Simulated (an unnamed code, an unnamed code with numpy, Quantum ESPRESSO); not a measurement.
# Quantum ESPRESSO and the unnamed code on the carriers of MgH2 (invented, CdI2 type), part 2 of 2

Aim: do two plane-wave programs agree on the gap, masses and deformation potentials of MgH2 (invented, CdI2 type)?

Quantum ESPRESSO 7.5 and the unnamed code; DFT LDA, scalar-relativistic, plane waves, GBRV ultrasoft pseudopotentials (the session's first sound run).

So far, gap on the ground-state mesh (eV): step 2 (ground state, Quantum ESPRESSO) 3.65; step 9 (bands over the whole zone, the unnamed code, LDA) 3.56.

### 11. Transport from the interpolated bands, the unnamed code

This step: DFT LDA, scalar-relativistic, plane waves, PAW (unnamed code with numpy post-processing).

This step gave:

```yaml
electron_density_of_states_mass_at_300_k: 1.99 m_e, all valleys; rough where light
gap_used: 3.491 eV
```

Mean of the diagonal. The Seebeck coefficient by n-type doping:

```tsv
n-type doping (cm^-3)	300 K (μV/K)	600 K (μV/K)	900 K (μV/K)
1.0e17	-776	-866	-919
1.0e18	-578	-668	-721
3.0e18	-483	-573	-626
1.0e19	-380	-470	-523
3.0e19	-288	-376	-428
1.0e20	-192	-275	-326
3.0e20	-116	-188	-236
1.0e21	-57.1	-107	-146
```

Mean of the diagonal. Table of Seebeck coefficient by p-type doping:

```tsv
p-type doping (cm^-3)	300 K (μV/K)	600 K (μV/K)	900 K (μV/K)
1.0e17	892	969	1010
1.0e18	694	771	811
3.0e18	599	676	717
1.0e19	496	572	613
3.0e19	402	478	518
1.0e20	300	374	415
3.0e20	211	281	321
1.0e21	121	181	219
```

Settings: bands on 18×18×10 points, 1870 star functions (5 a point), sums on 96×96×55; no shift of the gap.

The thermal density-of-states mass of electrons, 2.0 mₑ, agrees with 2.0 mₑ from the curvature and the valley count.

### 12. Deformation potentials, the unnamed code

This step gave:

```yaml
conduction_volume_potential: 1.337 eV, from the deepest semicore band
valence_volume_potential: 1.515 eV, from the deepest semicore band
longitudinal_constants: 121.5, 121.5, 17.5 GPa, along x, y and z of the run's Cartesian frame, ions relaxed
effective_acoustic_potentials: 2.98, 3.73 eV, electrons and holes, as the scattering model takes them: the volume part, with a shear part where a uniaxial potential or b and d were obtained; below cubic symmetry the r.m.s. over the strain directions that were run, each counted once
bulk_modulus: 14.8 GPa
volume_deformation_potential_of_the_gap: -0.179 eV, dE_gap/dlnV
pressure_coefficient_of_the_gap: -253.7 meV/GPa
```

Central differences at +-0.005; hydro per unit volume strain; mean over a degenerate set; potential at the nuclei: smooth potential under a Gaussian of 0.2 Å, mean over atoms; neither reference gives absolute potentials. Deformation, by row:

```tsv
strain	band	point	kx (Å⁻¹)	ky (Å⁻¹)	kz (Å⁻¹)	dE/d(strain), from the electrostatic potential at the nuclei (eV)	the same from the deepest semicore band (eV)	lowest branch less the mean (eV)	highest branch less the mean (eV)
hydro	conduction	(0,0.45,-0.39)	-0.944	0.545	0.581	-0.074	1.337	-	-
hydro	conduction	K	-1.412	0	0	-2.745	-1.334	-	-
hydro	valence	Γ-K 0.55	-0.781	0.002	0	0.105	1.515	-	-
xx	conduction	(0,0.45,-0.39)	-0.944	0.545	0.581	-3.53	-1.467	-	-
xx	conduction	(0,0.45,-0.39)	0	-1.09	0.581	4.234	6.296	-	-
xx	conduction	K	-1.412	0	0	-6.18	-4.118	-	-
xx	valence	Γ-K 0.55	-0.781	0.002	0	0.813	2.875	-	-
xx	valence	Γ-K 0.55	-0.389	-0.677	0	2.467	4.529	-	-
xx	valence	Γ-K 0.55	-0.392	-0.676	0	2.444	4.507	-	-
zz	conduction	(0,0.45,-0.39)	-0.944	0.545	0.581	1.663	1.765	-	-
zz	conduction	K	-1.412	0	0	4.126	4.229	-	-
zz	valence	Γ-K 0.55	-0.781	0.002	0	-3.498	-3.395	-	-
```

One per cent more volume, by uniform scaling, moves the gap of 3.49 eV by -2 meV.

### 13. Zone-centre phonons and dielectric response, the unnamed code

Phonons follow from the second derivative of the energy, found here by linear response.

This step: DFT LDA, scalar-relativistic, plane waves, PAW (unnamed code).

input.yaml reads:

```yaml
crystal:
  lattice:
    - [2.9671229318, 0.0, 0.0]
    - [-1.4835614659, 2.5696038351, 0.0]
    - [0.0, 0.0, 4.183560042]
  atoms:
    - { symbol: Mg, position: [0.0, 0.0, 0.0] }
    - { symbol: H, position: [0.3333333333, 0.6666666667, 0.223437992] }
    - { symbol: H, position: [0.6666666667, 0.3333333333, 0.776562008] }
kpoints:
  mp_grid: { grid: [9, 9, 6] }
hamiltonian:
  xc: lda
scf:
  occupations: { method: fixed }
output:
  eigenvalues: true
phonons:
  method: dfpt
  dielectric: true
  rigid_motions: translations
```

The run is started by

```
dft run input.yaml --threads 4 --pin off --max-ram 9216MiB --backend cpu --events-out ev --progress --plain --runs-dir out
```

Wall time 12 s (4 threads of Arm Neoverse V1, shared host); peak memory 0.48 GiB; 45 s of CPU time.

This step gave:

* VBM k: 0.3333, -0.2222, 0
* CBM k: 0.4444, 0, 0.3333
* point group: -3m

ε∞:

```
4.21 0.00 0.00
0.00 4.21 0.00
0.00 0.00 3.46
```

ε₀ (ions relaxed, fixed cell):

```
8.41 0.00 0.00
0.00 8.41 0.00
0.00 0.00 5.25
```

Born charge (rows field, columns displacement) (e), principal values of the symmetric part by kind of site:

```tsv
atom	atoms with these values	low	middle	high	mean
Mg1	1	1.22	1.93	1.93	1.70
H2	2	-0.97	-0.97	-0.61	-0.85
```

In full for H2:

```
-0.97  0.00  0.00
 0.00 -0.97  0.00
 0.00  0.00 -0.61
```

The ions raise the dielectric constant from 3.96 to 7.36, as means over the axes. At Γ itself the modes leave out the LO-TO term; with it the longitudinal polar modes lie above their transverse partners.

### 14. What came out

```json
{"gap": "3.49 (Quantum ESPRESSO), 3.49 (unnamed code) eV", "electron conductivity mass": "0.501 (Quantum ESPRESSO), 0.502 (unnamed code) mₑ", "Seebeck, n-type 1e19 cm⁻³, 300 K": "-380 (Quantum ESPRESSO), -380 (unnamed code) µV/K", "Seebeck, p-type 1e19 cm⁻³, 300 K": "496 (Quantum ESPRESSO), 496 (unnamed code) µV/K", "volume deformation potential of the gap": "-0.165 (Quantum ESPRESSO), -0.179 (unnamed code) eV", "pressure coefficient of the gap": "-261 (Quantum ESPRESSO), -254 (unnamed code) meV/GPa", "bulk modulus": "14.5 (Quantum ESPRESSO), 14.8 (unnamed code) GPa", "ε∞": "3.98 (Quantum ESPRESSO), 3.96 (unnamed code)", "static dielectric constant": "7.38 (Quantum ESPRESSO), 7.36 (unnamed code)"}
```

The gaps differ by 3 meV. Among the quantities of the table that exceed 0.2 in their units, and the masses, the largest relative difference is in the pressure coefficient of the gap (2.7 %), and the median over these 8 is 0.2 %. The programs use different potentials, which explains part of the differences. The dielectric responses stand on different k-meshes in the two programs, which bears on ε∞ and the Born charges. Potentials of a single edge depend on each program's reference level, so only differences of edges are ranked here. The runs shown took, of CPU time, 54 s in the unnamed code, on shared hosts. The structure was relaxed in Quantum ESPRESSO beforehand. The strained runs behind the potentials are not shown. Semilocal functionals usually give gaps that are too small, and light masses that are too light along with them. The structure was built on a prototype and is not known to exist; its stability against other structures was not tested. Below cubic symmetry pressure strains the axes unequally, so the pressure coefficient is built from the potentials along the axes and differs from −a/B.

[Launcher and loader lines and one remark on files are left out of these logs.]

[Logs are printed without paths, hosts, clocks, repeated set-up lines and the standing remarks that a program may print on its own settings, such as how far it seeks lower states.]

[Hosts, paths, dates, database ids (printed as entryN), source tags and the programs' standing remarks are cut or masked in the printed files.]
